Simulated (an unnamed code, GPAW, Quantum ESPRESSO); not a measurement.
# Na3AsBr6: valence-band photoemission

What would valence photoemission of Na3AsBr6 look like, and what sets its shape?

Calculated with the unnamed code, Quantum ESPRESSO 7.5 and GPAW 26.7.0; DFT, PBE, plane-wave PAW, default files, scalar-relativistic, in the first sound run; inputs show where later runs differ.

**1. Starting point**

Symmetry: Fm-3m, No. 225, cubic system. The conventional cell has a = 11.015 Å, b = 11.015 Å, c = 11.015 Å, α = 90.00°, β = 90.00°, γ = 90.00°. Br has 1 As at 2.65 Å and 1 Na at 2.86 Å nearest. As has 6 Br at 2.65 Å nearest. Nearest to Na lie 6 Br at 2.86 Å. Nearest to Na lie 12 Br at 3.90 Å. Farther neighbours and most contacts between anions are not listed.

**2. Self-consistent run, DOS and bands**

First the ground state, then the DOS by atom and shell, which the cross sections turn into spectra. The DOS is taken on a denser mesh than the density.

The input, input.yaml:

```yaml
crystal:
  lattice:
    - [0.0, 5.50764, 5.50764]
    - [5.50764, 0.0, 5.50764]
    - [5.50764, 5.50764, 0.0]
  atoms:
    - { symbol: Br, position: [0.759626, 0.759626, 0.240374] }
    - { symbol: Br, position: [0.759626, 0.240374, 0.759626] }
    - { symbol: Br, position: [0.240374, 0.759626, 0.240374] }
    - { symbol: Br, position: [0.240374, 0.759626, 0.759626] }
    - { symbol: Br, position: [0.240374, 0.240374, 0.759626] }
    - { symbol: Br, position: [0.759626, 0.240374, 0.240374] }
    - { symbol: As, position: [0.0, 0.0, 0.0] }
    - { symbol: Na, position: [0.5, 0.5, 0.5] }
    - { symbol: Na, position: [0.25, 0.25, 0.25] }
    - { symbol: Na, position: [0.75, 0.75, 0.75] }
kpoints:
  mp_grid: { grid: [4, 4, 4] }
  band_path:
    path:
      - [[0.0, 0.0, 0.0], [0.5, 0.0, 0.5], [0.625, 0.25, 0.625]]
      - [[0.375, 0.375, 0.75], [0.0, 0.0, 0.0], [0.5, 0.5, 0.5], [0.5, 0.25, 0.75], [0.5, 0.0, 0.5]]
    npoints: 15
scf:
  occupations: { method: fermi_dirac, width: 0.02 }
  n_extra_bands: 24
hamiltonian:
  xc: pbe
  pseudopotentials: { kind: paw }
output:
  forces: true
  stress: true
  dos:
    projected: true
    de: 0.05
    e_range: [-30, 12]
    nscf_kmesh: { grid: [6, 6, 6] }
  fatbands: true
  write_density: true
  write_potential: true
  elf: true
  volumetric_format: npy
```

Run with:

```bash
$ dft run input.yaml --threads 4 --pin off --max-ram 8192MiB --backend cpu --events-out ev --progress --plain --runs-dir out
```

Numbers of over 12 decimals in the logs are rounded to 6 here.

The program printed:

```text
scf.n_extra_bands = 24 over 42 filled bands (N_el = 84.0): the run solves 66 bands
Engine: dft, aarch64-unknown-linux-gnu
Pseudopotentials: kind: paw
Pseudopotential: Br, paw, valence charge 7, recommended cutoff 420 eV (normal), Br.paw
Pseudopotential: As, paw, valence charge 15, recommended cutoff 420 eV (normal), As.paw
Pseudopotential: Na, paw, valence charge 9, recommended cutoff 420 eV (normal), Na.paw
Functional definition: PBE
  parameter kappa = 0.804
  parameter beta = 0.066725
  exchange = pbe_x(kappa = kappa, mu = beta*pi^2/3)
  correlation = pbe_c(beta = beta)
Crystal: 10 atoms, lattice volume = 334.139 Å³
Basis set: ecut = 420 eV, 6423 PW (Γ), exchange–correlation on 108×108×108 points (8 copies of the dense FFT grid, shifted against one another)
Bands: 66, of which v1, the nominal top of the filled ones, is band 42 counted from 1 (41 counted from 0)
Symmetry: 48 space group operations
Space group: Fm-3m (ITA 225), of the structure as read, at distance tolerance 6.9e-5 Å
k-points: 8 of 64
Non-local potential: Br, projectors of the file, l = 0: 2, l = 1: 2, l = 2: 2
Non-local potential: As, projectors of the file, l = 0: 2, l = 1: 2, l = 2: 3, l = 3: 1
Non-local potential: Na, projectors of the file, l = 0: 3, l = 1: 2, l = 2: 1
PAW form: soft (Blöchl's): semilocal exchange-correlation on the pseudo side does not see the compensation charge
PAW one-centre angular grid: Br, 110 points (default); XC on 64 Gauss nodes
PAW one-centre angular grid: As, 590 points (default); XC on 64 Gauss nodes
PAW one-centre angular grid: Na, 110 points (default); XC on 64 Gauss nodes
Initial density: superposition of atomic densities (neutral atoms: chi_scale 0, normalization atom), corrected by the library's trained network
Initial wavefunctions: pseudopotential atomic-orbital guess
Functional: x = pbe(κ = 0.804, μ = 0.219515), c = pbe(β = 0.066725)
SCF iter   1: F=—  HF=-26024.141417 eV  |F-HF|=—  |Δ(HF+E_count)|=         —  Δρ=6.33e-4  dr2=3.01e-3  ethr=1.77e-3  ⟨swp⟩=8.9  Hψ=2571  notcnv=0  defer=54
preconditioner: auto → Resta (q_TF=auto, 2.167 Å⁻¹)  ε∞=2.4  [insulator: Δε(μ)=2.488 eV  Ē_g=12.170 eV  σ=0.020 eV  W_gap=1.00  n_scr=58 (ndim 8)  ℏωp=14.4 eV  f_vac=0.163  D(μ)=0.00/eV (n_scr^D=0)  ε∞_Penn≈2.4]
SCF iter   2: F=—  HF=-26024.142041 eV  |F-HF|=—  |Δ(HF+E_count)|=   6.24e-4  Δρ=3.59e-4  dr2=1.02e-3  ethr=3.58e-6  ⟨swp⟩=3.2  Hψ=1071  notcnv=0  defer=150
SCF iter   3: F=—  HF=-26024.142173 eV  |F-HF|=—  |Δ(HF+E_count)|=   1.32e-4  Δρ=1.90e-4  dr2=2.68e-4  ethr=1.21e-6  ⟨swp⟩=2.0  Hψ=498  notcnv=0  defer=150
SCF iter   4: F=—  HF=-26024.142240 eV  |F-HF|=—  |Δ(HF+E_count)|=   6.63e-5  Δρ=5.99e-5  dr2=1.60e-5  ethr=3.19e-7  ⟨swp⟩=2.0  Hψ=554  notcnv=0  defer=150
SCF iter   5: F=—  HF=-26024.142116 eV  |F-HF|=—  |Δ(HF+E_count)|=   1.23e-4  Δρ=2.05e-5  dr2=2.78e-6  ethr=1.90e-8  ⟨swp⟩=2.0  Hψ=642  notcnv=0  defer=150
SCF iter   6: F=—  HF=-26024.142116 eV  |F-HF|=—  |Δ(HF+E_count)|=   8.18e-8  Δρ=6.97e-6  dr2=1.31e-7  ethr=3.31e-9  ⟨swp⟩=2.0  Hψ=697  notcnv=0  defer=150
SCF iter   7: F=-26024.142116 eV  HF=-26024.142116 eV  |F-HF|=4.77e-10  |Δ(HF+E_count)|=   5.47e-8  Δρ=1.57e-6  dr2=1.04e-8  ethr=1.19e-10  ⟨swp⟩=19.4  Hψ=4422  notcnv=0
SCF 1 converged in 7 iterations: F = -26024.142116 eV  dr2 = 1.04e-8
  greatest PAW one-centre occupation: 1.000 electrons in one spin orbital (limit 2), on the As atom at site 6 (counted from 0), in its partial waves of l = 2
NSCF: frozen V_eff on 92 k-points
NSCF: frozen V_eff on 16 k-points
SCF converged after 7 iterations
Free energy (F): -26024.142116 eV
Harris-Foulkes:  -26024.142116 eV  (|F-HF|=4.77e-10)
Internal energy: -26024.142116 eV  (E = F + TS)
E sigma→0 (E₀):  -26024.142116 eV
Fermi energy:    2.597700 eV
--- Per-component energies (eV) ---
  E_band       = -1205.464068
  E_kinetic    = 1260.851186
  E_local      = -8534.712204  (includes V_loc(G=0)·N_el)
  E_nonlocal   = 95.322798
  E_hartree    = 3388.316301
  E_xc         = -1781.712891
  E_vxc        = -848.732826  (∫ρ·V_xc dr)
  E_paw        = -16102.937285  (= ΣΔE_a)
  E_vpaw       = 45.179617  (= ΣTr[D̂ρ^β])
  E_aug_tail   = -0.000132  (compensation charges beyond the density's cutoff)
  E_ewald      = -4349.269891
  E_smearing   = -0.000000  (= −TS)
  E_closure    = 0.000000  (closes the sum)
  Σ components = -26024.142116   (vs F -26024.142116, Δ=0.00e0)
--- Forces (eV/Å), atoms counted from 1 ---
  atom   1  Br     0.00000000    -0.00000000     0.00242509
  atom   2  Br     0.00000000     0.00242509    -0.00000000
  atom   3  Br     0.00000000    -0.00242509    -0.00000000
  atom   4  Br     0.00242509     0.00000000    -0.00000000
  atom   5  Br     0.00000000    -0.00000000    -0.00242509
  atom   6  Br    -0.00242509    -0.00000000     0.00000000
  atom   7  As     0.00000000     0.00000000    -0.00000000
  atom   8  Na     0.00000000    -0.00000000    -0.00000000
  atom   9  Na     0.00000000     0.00000000     0.00000000
  atom  10  Na    -0.00000000    -0.00000000     0.00000000
  max |Σ_I F_I| component: 3.59e-17 eV/Å
--- Stress (GPa, compression-positive) ---
       -0.089194       0.000000       0.000000
        0.000000      -0.089194      -0.000000
       -0.000000       0.000000      -0.089194
  P = ⅓ Tr σ = -0.0892 GPa (-0.892 kbar)
--- Band table (eV; the first three rows and the last of 8) ---
  k-point 0: bands = [... 38 lower, 0.6182, 1.2317, 1.2317, 1.2317, 4.4216, 4.4499, 4.4499, 4.4499, ... 20 higher]
  k-point 1: bands = [... 38 lower, 0.8515, 1.0756, 1.0756, 1.1306, 4.1457, 4.7875, 4.7875, 4.8845, ... 20 higher]
  k-point 2: bands = [... 38 lower, 0.9229, 0.9229, 0.9645, 1.1322, 3.8312, 5.1112, 5.1112, 5.6434, ... 20 higher]
  k-point 7: bands = [... 38 lower, 0.4843, 0.9402, 0.9402, 1.3512, 4.6770, 4.8675, 4.8675, 6.1706, ... 20 higher]
```

Run time: 60 s. Hardware: 4 threads of Arm Neoverse N1, shared host; peak memory 1.4 GiB.

This step gave:

- free energy: -26024.1421 eV
- Fermi energy: 2.598 eV
- symmetry operations: 48
- pressure: -0.08919 GPa
- gap on the k-mesh: 2.480 eV
- zero of energy: valence-band maximum
- share of occupied states in no projected shell: 0.0036 of the occupied states in the window
- gap on the path: 2.48 eV
- least direct gap on the path: 2.699 eV
- valence top on path: 0 eV

The electronic bands at the labelled points (eV, zero at the valence-band maximum; v1 is the highest filled band, c1 the lowest empty one):

```csv
point,v4,v3,v2,v1,c1,c2,c3,c4
Γ,-0.73,-0.12,-0.12,-0.12,3.07,3.10,3.10,3.10
0.47 of the way,-0.40,-0.40,-0.39,-0.12,3.25,3.25,3.28,3.61
X,-0.73,-0.73,-0.13,-0.01,3.42,3.42,3.58,4.78
0.47 of the way,-0.78,-0.72,-0.16,-0.01,3.35,3.47,3.58,4.79
U,-0.67,-0.62,-0.26,-0.02,3.17,3.55,3.62,4.76
jump to K,-0.67,-0.62,-0.26,-0.02,3.17,3.55,3.62,4.76
0.53 of the way,-0.39,-0.34,-0.34,-0.23,2.91,3.28,3.59,3.66
Γ,-0.73,-0.12,-0.12,-0.12,3.07,3.10,3.10,3.10
0.53 of the way,-0.47,-0.29,-0.29,-0.23,2.76,3.47,3.47,3.59
L,-0.43,-0.43,-0.39,-0.22,2.48,3.76,3.76,4.29
0.53 of the way,-0.68,-0.41,-0.40,-0.08,2.88,3.62,3.70,4.54
W,-0.87,-0.41,-0.41,0.00,3.33,3.52,3.52,4.82
0.47 of the way,-0.78,-0.66,-0.21,-0.01,3.37,3.45,3.56,4.79
X,-0.73,-0.73,-0.13,-0.01,3.42,3.42,3.58,4.78
```

Of the projections kept (Br s, Br p, As s, As p, Na s, not projected), the largest for each band there; the rest of the weight can lie on other orbitals:

```
point         v4         v3         v2         v1         c1         c2         c3         c4
    Γ  Br p 0.97  Br p 1.00  Br p 1.00  Br p 1.00  Na s 0.86  As p 0.55  As p 0.55  As p 0.55
    X  Br p 0.99  Br p 0.99  Br p 1.00  Br p 0.83  As p 0.55  As p 0.55  As p 0.53  Na s 0.74
    U  Br p 0.99  Br p 0.99  Br p 1.00  Br p 0.83  As p 0.52  As p 0.54  As p 0.54  Na s 0.84
    K  Br p 0.99  Br p 0.99  Br p 1.00  Br p 0.83  As p 0.52  As p 0.54  As p 0.54  Na s 0.84
    Γ  Br p 0.97  Br p 1.00  Br p 1.00  Br p 1.00  Na s 0.86  As p 0.55  As p 0.55  As p 0.55
    L  Br p 1.00  Br p 1.00  Br p 1.00  Br p 0.82  As p 0.53  As p 0.54  As p 0.54  Na s 0.85
```

The DOS has structure finer than the step of the table below, so its rows give means over 1 eV, whole bins alone (the curve runs from -25.2 to 9.98 eV). Peaks (eV: height): total -23.7: 120, -22.3: 60, -13.2: 40.0, -0.7: 28.9; Br 4p -1.9: 16.9, -1.1: 16.2, -0.7: 28.6, -0.3: 15.3; As 4p -13.2: 2.76, -3.5: 5.97, 3.7: 6.06; As 4s -14.0: 3.50, -9.4: 10.3; Br 4s -14.0: 15.0, -13.2: 36.8, -13.0: 22.8.

* holds the states left over by the projection beside any projected weight of its own. DOS against E, zero at the valence-band maximum; means over each step; 7 of 8 lines; values in states/eV/cell:

| E (eV) | total | Br 4p | As 4p | As 4s | Br 4s | Na 3s | Na 3p* |
| --- | --- | --- | --- | --- | --- | --- | --- |
| -24 | 12.0 | 7.5e-4 | 6.7e-5 | 0 | 0 | 5.4e-4 | 0 |
| -23 | 0 | 0 | 0 | 0 | 0 | 0 | 0 |
| -22 | 6.00 | 0.00834 | 1.2e-4 | 2.1e-5 | 0.00285 | 4.2e-4 | 0 |
| -21 | 0 | 0 | 0 | 0 | 0 | 0 | 0 |
| -20 | 0 | 0 | 0 | 0 | 0 | 0 | 0 |
| -19 | 0 | 0 | 0 | 0 | 0 | 0 | 0 |
| -18 | 0 | 0 | 0 | 0 | 0 | 0 | 0 |
| -17 | 0 | 0 | 0 | 0 | 0 | 0 | 0 |
| -16 | 0 | 0 | 0 | 0 | 0 | 0 | 0 |
| -15 | 0 | 0 | 0 | 0 | 0 | 0 | 0 |
| -14 | 2.00 | 0.0566 | 1.8e-4 | 0.351 | 1.50 | 0.0880 | 3.7e-4 |
| -13 | 10.00 | 0.0141 | 0.406 | 0.00209 | 9.35 | 0.218 | 0.00278 |
| -12 | 0 | 0 | 0 | 0 | 0 | 0 | 0 |
| -11 | 0 | 0 | 0 | 0 | 0 | 0 | 0 |
| -10 | 0.430 | 0.0641 | 5.1e-5 | 0.279 | 0.0815 | 0.00452 | 0.00125 |
| -9 | 1.57 | 0.227 | 1.1e-4 | 1.01 | 0.316 | 0.00839 | 0.00499 |
| -8 | 0 | 0 | 0 | 0 | 0 | 0 | 0 |
| -7 | 0 | 0 | 0 | 0 | 0 | 0 | 0 |
| -6 | 0 | 0 | 0 | 0 | 0 | 0 | 0 |
| -5 | 0 | 0 | 0 | 0 | 0 | 0 | 0 |
| -4 | 3.85 | 2.47 | 1.21 | 8.1e-4 | 0.0921 | 0.0672 | 0.0184 |
| -3 | 2.15 | 1.34 | 0.721 | 1.8e-4 | 0.0719 | 0.00129 | 0.0119 |
| -2 | 8.24 | 7.77 | 0.0238 | 0.00902 | 0.0359 | 0.328 | 0.0695 |
| -1 | 16.0 | 15.7 | 0.0574 | 0.0456 | 0.0297 | 0.117 | 0.118 |
| 0 | 5.72 | 5.38 | 0.0113 | 0.275 | 0.00408 | 0.0230 | 0.0309 |
| 1 | 0 | 0 | 0 | 0 | 0 | 0 | 0 |
| 2 | 0.00443 | 8.5e-4 | 0.00233 | 0 | 3.8e-4 | 6.9e-4 | 1.8e-4 |
| 3 | 3.51 | 1.04 | 1.80 | 0.00239 | 0.190 | 0.293 | 0.186 |
| 4 | 4.73 | 1.13 | 1.42 | 0.00146 | 0.163 | 1.77 | 0.264 |
| 5 | 1.76 | 0.188 | 0.00926 | 7.3e-5 | 0.0381 | 1.42 | 0.105 |
| 6 | 2.61 | 0.0562 | 0.00971 | 6.1e-4 | 0.0255 | 0.316 | 2.20 |
| 7 | 7.76 | 0.0588 | 0.0194 | 3.5e-4 | 0.00930 | 0.174 | 7.50 |
| 8 | 7.92 | 0.202 | 0.0751 | 0.00562 | 0.0555 | 0.733 | 6.85 |
| 9 | 9.36 | 0.121 | 0.0688 | 0.00275 | 0.0141 | 0.233 | 8.92 |

Sums over each group's atoms; a table of it gives point samples, which can step over narrow peaks. Table of DOS of the group by E, zero at the valence-band maximum; 7 of 8 lines; values in states/eV:

```csv
E (eV),Br1: Br 4p,Br1: Br 4s,As7: As 4p,As7: As 4s,Na9: Na 3s,Na8: Na 3s,Na8: Na 2p
-16,0,0,0,0,0,0,0
-14,0.244,6.48,4.0e-5,1.52,0.241,0.135,0
-12,0,0,0,0,0,0,0
-10,0,0,0,0,0,0,0
-8,0,0,0,0,0,0,0
-6,0,0,0,0,0,0,0
-4,0.256,0.00401,0.118,7.9e-5,6.2e-4,0.0189,0
-2,14.2,0.0603,0.0391,0.0167,0.631,0.131,0
0,3.16,0.00173,0.00402,0.447,0.00704,0.00573,0
2,0,0,0,0,0,0,0
4,0.157,0.0774,0.0546,0.00140,1.35,0.0314,0
6,0.0427,0.0189,0.00969,9.0e-4,0.0574,0.175,0
8,0.160,0.0467,0.0610,0.00318,0.0370,0.506,0
```

This run's widths, added to any smearing of the DOS itself: Gaussian 0.1 eV, Lorentzian 0.05 eV plus 0.08 an eV of depth. Intensity against binding energy, zero at the valence-band maximum; values in % of the maximum within 13 eV:

```
binding energy (eV)  21.2 eV  40.8 eV  1486.7 eV  9251.7 eV
                 -1    0.767    0.949      0.883       1.02
                  0     19.0     20.1       21.5       25.8
                  1     63.8     63.9       63.9       63.0
                  2     46.9     47.6       47.4       47.2
                  3     4.99     5.43       5.67       6.14
                  4     8.51     9.18       9.69       10.3
                  5    0.824     1.19       1.19       1.67
                  6    0.349    0.758      0.765       1.40
                  7    0.219    0.711      0.802       1.77
                  8    0.202    0.877       1.24       3.07
                  9    0.567     2.23       4.47       11.7
                 10    0.460     2.12       4.31       11.4
                 11    0.122     1.45       3.13       8.70
                 12        -     2.47       7.53       21.8
                 13        -     8.56       34.0       99.8
                 14        -     5.54       18.8       54.5
                 15        -     2.56       5.15       14.5
                 16        -     2.24       2.20       5.73
                 17        -     2.63       1.38       3.08
                 18        -     3.54       1.13       1.96
                 19        -     5.30       1.17       1.40
                 20        -     9.09       1.59       1.14
                 21        -     19.1       2.92       1.14
                 22        -     47.3       6.81       1.61
                 23        -     63.7       9.06       1.85
                 24        -     69.6       9.84       1.88
                 25        -     28.6       4.10      0.935
```

Maxima picked by a test of local sharpness, so broad peaks and shoulders can be missing; peaks within 0.45 eV of a curve's cut are left out. Valence peaks, by row:

```
photon energy (eV)  binding energy (eV)  height (% of the maximum within 13 eV)  main shell  its share (%)
              21.2                3.548                                   28.88       Br 4p          83.31
              21.2                1.898                                   52.16       Br 4p           99.6
              21.2                1.098                                   66.76       Br 4p           99.8
              21.2                0.748                                     100       Br 4p          99.78
              21.2                0.348                                   60.15       Br 4p          99.85
              40.8                23.65                                   76.25       Na 2p          99.94
              40.8                 13.2                                   9.512       Br 4s          80.57
              40.8                9.448                                   4.143       As 4s          45.52
              40.8                3.548                                   30.49       Br 4p          78.54
              40.8                1.898                                   52.76       Br 4p             98
              40.8                1.098                                   66.97       Br 4p          99.02
              40.8                0.748                                     100       Br 4p          99.31
              40.8                0.348                                   60.61       Br 4p          98.63
              1487                23.65                                   10.78       Na 2p          98.61
              1487                 13.2                                   37.87       Br 4s          96.49
              1487                9.448                                   9.036       As 4s          54.04
              1487                3.498                                   32.87       Br 4p          72.63
              1487                1.898                                   52.68       Br 4p          98.11
              1487                1.098                                   66.99       Br 4p          98.95
              1487                0.748                                     100       Br 4p          99.27
              1487                0.348                                   61.19       Br 4p          97.64
              9252                 13.2                                     111       Br 4s          98.35
              9252                9.448                                   23.76       As 4s          58.34
              9252                3.498                                   34.83       Br 4p          66.85
              9252                1.898                                   52.41       Br 4p          96.16
              9252                1.098                                   66.18       Br 4p          97.67
              9252                0.748                                   98.18       Br 4p          98.59
              9252                0.348                                   62.05       Br 4p          93.91
```

The intensity has structure finer than the step of the table below, so its rows give means over 1 eV, whole bins alone (the curve runs from -25.2 to 1.38 eV). Peaks (eV: height): Br K-beta valence -1.0: 100.0; Br L3-N1 -13.2: 99.9; As K-beta valence -3.5: 99.9; As L3-N1 -9.4: 99.8, -0.1: 36.3.

Shapes are the site's partial DOS without matrix elements, which overweights lines from ligand s bands. The intensity by emission energy less the core level's binding energy, zero at the valence-band maximum; means over each step; values in % of the unpolarised maximum:

| emission energy less the core level's binding energy (eV) | Br K-beta valence | Br L3-N1 | As K-beta valence | As L3-N1 |
| --- | --- | --- | --- | --- |
| -24 | 0.468 | 1.12 | 0.736 | 0.623 |
| -23 | 0.518 | 1.37 | 0.851 | 0.737 |
| -22 | 0.570 | 1.69 | 0.999 | 0.888 |
| -21 | 0.626 | 2.14 | 1.19 | 1.09 |
| -20 | 0.693 | 2.81 | 1.46 | 1.38 |
| -19 | 0.776 | 3.85 | 1.85 | 1.83 |
| -18 | 0.881 | 5.61 | 2.45 | 2.56 |
| -17 | 1.02 | 8.91 | 3.45 | 3.93 |
| -16 | 1.19 | 16.1 | 5.30 | 7.03 |
| -15 | 1.43 | 34.4 | 8.93 | 15.2 |
| -14 | 1.71 | 74.4 | 14.7 | 24.8 |
| -13 | 2.00 | 91.8 | 17.0 | 18.5 |
| -12 | 2.39 | 48.7 | 12.4 | 16.3 |
| -11 | 3.02 | 22.2 | 8.36 | 29.2 |
| -10 | 3.93 | 14.3 | 6.90 | 74.9 |
| -9 | 4.83 | 10.2 | 7.13 | 78.8 |
| -8 | 5.88 | 5.86 | 8.87 | 29.8 |
| -7 | 7.88 | 3.82 | 13.0 | 12.5 |
| -6 | 11.8 | 2.86 | 22.6 | 6.85 |
| -5 | 19.6 | 2.57 | 46.5 | 4.57 |
| -4 | 33.6 | 3.38 | 88.0 | 3.70 |
| -3 | 52.6 | 3.10 | 83.2 | 3.89 |
| -2 | 80.9 | 2.23 | 43.8 | 7.00 |
| -1 | 97.7 | 1.75 | 24.0 | 18.1 |
| 0 | 73.7 | 1.11 | 14.1 | 30.3 |

Broadened DOS, unweighted empty DOS against E, zero at the valence-band maximum; read off at these points:

```
E (eV)  broadened DOS, unweighted empty DOS (states/eV/cell)
  1.75                                                8.3e-5
  2.00                                               0.00441
  2.25                                                0.0883
  2.50                                                 0.652
  2.75                                                  2.07
  3.00                                                  3.54
  3.25                                                  5.17
  3.50                                                  7.20
  3.75                                                  5.79
  4.00                                                  3.16
  4.25                                                  3.44
  4.50                                                  4.43
  4.75                                                  3.29
  5.00                                                  1.04
  5.25                                                 0.167
  5.50                                                 0.340
  5.75                                                  1.13
  6.00                                                  2.51
  6.25                                                  4.06
  6.50                                                  5.39
  6.75                                                  7.37
  7.00                                                  8.29
  7.25                                                  8.14
  7.50                                                  8.46
  7.75                                                  8.27
  8.00                                                  7.97
  8.25                                                  7.70
  8.50                                                  8.35
  8.75                                                  9.15
  9.00                                                  8.98
  9.25                                                  9.23
```

(Continued in part 2 of 9.)

[Logs are printed without paths, hosts, clocks, repeated set-up lines and the standing remarks that a program may print on its own settings, such as how far it seeks lower states.]

[Hosts, paths, dates, database ids (printed as entryN), source tags and the programs' standing remarks are cut or masked in the printed files.]

[Maps of the electrostatic potential energy from the unnamed code leave out the sawtooth potential of an applied field or a dipole correction, so their vacuum need not be flat; work functions include it.]

[Peak lists hold at most the 14 tallest peaks of each spectrum; further lines can be left out.]
